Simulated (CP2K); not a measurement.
The C K edge of pyridinium was computed by TDDFT (CP2K XAS_TDP, aug-cc-pVDZ, TDA) at these levels: PBE0, PBEh(45%) and PBEh(45%) + GW2X. The first three lines of C1 (bonded to 2 C and H) with a strength over 0.0015, energy in eV and strength:

```tsv
run	first	second	third
1	275.04 (0.043)	280.27 (0.009)	280.51 (0.016)
2	286.56 (0.056)	292.30 (0.011)	293.13 (0.010)
3	280.54 (0.057)	286.28 (0.011)	287.11 (0.010)
```

**Question.** Which run is which?

Run 1: PBE0 (25 % exact exchange). Run 2: PBEh(45%) + GW2X (45 % exact exchange). Run 3: PBEh(45%) (45 % exact exchange). Self-interaction lifts the core level, so the uncorrected lines rise with the share of exact exchange. The GW2X run keeps the spacings of its parent: 5.74 eV between the first two lines in run 2, 5.74 eV in run 3. Its shift is +6.02 eV, since the Kohn–Sham level at this share of exchange lies that far above the quasiparticle level.

Measured cost of the runs behind these results (CP2K, core-level spectrum, C5H6N, 12 atoms, charge +1, basis aug-cc-pVDZ), all on 4 threads of Arm Neoverse V1, shared host:

| level | runs | wall time |
| --- | --- | --- |
| PBEh(45%), all-electron | 2 | 23 to 55 s each |
| PBE0, all-electron | 1 | 54 s |

[Banner, clock and machine lines of the logs are left out without a mark of their own.]

[Logs are printed without paths, hosts, clocks, repeated set-up lines and the standing remarks that a program may print on its own settings, such as how far it seeks lower states.]

[Hosts, paths, dates, database ids (printed as entryN), source tags and the programs' standing remarks are cut or masked in the printed files.]
